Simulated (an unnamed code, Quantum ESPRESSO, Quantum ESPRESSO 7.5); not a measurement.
# puckered GeS, 1 layer: biaxial strain by an ASE script

Aim: band edges, gap and stiffness of puckered GeS, 1 layer under biaxial strain.

Main program and level: Quantum ESPRESSO 7.5; plane-wave DFT, PBE, GBRV ultrasoft pseudopotentials (geometry by the unnamed code with PAW datasets; geometry under PBE).

## (1) The structure

The cell holds 4 atoms: 2 Ge and 2 S. Cell: a = 4.470 Å, b = 3.670 Å, c = 17.440 Å, α = 90.0°, β = 90.0°, γ = 90.0°. It derives from GeS. Vacuum lies along c.

## (2) Geometry from the unnamed code

A relaxation in the unnamed code fixes the structure of this slab for the runs on it.

Contents of input.yaml:

```yaml
crystal:
  lattice:
    - [4.47, 0.0, 0.0]
    - [0.0, 3.67, 0.0]
    - [0.0, 0.0, 17.44]
  atoms:
    - { symbol: Ge, position: [0.06, 0.0, 0.4300458716] }
    - { symbol: S, position: [0.44, 0.5, 0.4357798165] }
    - { symbol: S, position: [0.94, 0.0, 0.5642201835] }
    - { symbol: Ge, position: [0.56, 0.5, 0.5699541284] }
kpoints:
  mp_grid: { grid: [8, 8, 1] }
hamiltonian:
  xc: pbe
scf:
  occupations: { method: fermi_dirac, width: 0.05 }
  convergence: { dr2_threshold: 1.0e-08 }
efield:
  axis: 3
  dipole_correction: true
  ramp_position: 0.97
  ramp_width: 0.04
relax:
  f_tol: 0.01
  cell: { fix: [c, alpha, beta] }
output:
  write_potential: true
  write_density: true
  volumetric_format: npy
```

Run with:

```bash
dft run input.yaml --threads 2 --pin off --max-ram 4096MiB --backend cpu --events-out ev --progress --plain --runs-dir out
```

Planned after this: the script; the script: LDA, GBRV ultrasoft; the script, with ecutwcf = 40; the arithmetic. Settings of the main run: cutoff 40 Ry, smearing, fd smearing, smearing width 0.002 Ry, SCF threshold 1.00e-9, maxstep 100, strains (-0.03, -0.015, 0, 0.015, 0.03), filled 20, k 8, k2 12, gbrv-pbe-1.5 potentials, 8×12×1 k-mesh, assume isolated esm, esm bc bc1.

**Question.** What will these runs give for the (C11 + C22)/2 + C12, heights clamped, PBE, GBRV ultrasoft; and gap on the mesh at zero strain, PBE, GBRV ultrasoft?

The sheet's biaxial stiffness comes to 77 N/m and its gap at zero strain to 1.79 eV (PBE, GBRV ultrasoft). From −3 % to +3 % the gap on the mesh goes from 1.52 to 1.88 eV; it is indirect at every strain. The valence top and conduction bottom bend along the series, so the script's straight-line slope describes them poorly.

```
(C11 + C22)/2 + C12, heights clamped, PBE, GBRV ultrasoft        : 77 N/m
gap on the mesh at zero strain, PBE, GBRV ultrasoft              : 1.79 eV
valence top below the vacuum at zero strain, PBE, GBRV ultrasoft : 5.12 eV
(C11 + C22)/2 + C12, heights clamped, LDA, GBRV ultrasoft        : 69 N/m
gap on the mesh at zero strain, LDA, GBRV ultrasoft              : 1.66 eV
valence top below the vacuum at zero strain, LDA, GBRV ultrasoft : 5.34 eV
```

Heights are clamped under strain, which makes a sheet with several atomic planes too stiff. Zero strain is the PBE cell; under LDA the energy is lowest at or beyond the end of the range, so its stiffness is taken away from its own minimum. Semilocal gaps are too small. Spin-orbit coupling is left out; depending on the atoms that carry the levels of interest, it can split and shift them by some tens of meV.

Wall times in the study that this comes from, which may hold more runs than are used here (GeS), on shared hosts:

| program | run | level | atoms | k-mesh | cutoff | hardware | wall time |
| --- | --- | --- | --- | --- | --- | --- | --- |
| unnamed code | cell relaxation | PBE | 4 | 8×8×1 | 420 eV | 2 threads of Arm Neoverse V1 | 57 s |

[Logs are printed without paths, hosts, clocks, repeated set-up lines and the standing remarks that a program may print on its own settings, such as how far it seeks lower states.]

[Hosts, paths, dates, database ids (printed as entryN), source tags and the programs' standing remarks are cut or masked in the printed files.]

[Maps of the electrostatic potential energy from the unnamed code leave out the sawtooth potential of an applied field or a dipole correction, so their vacuum need not be flat; planar profiles and work functions include it.]
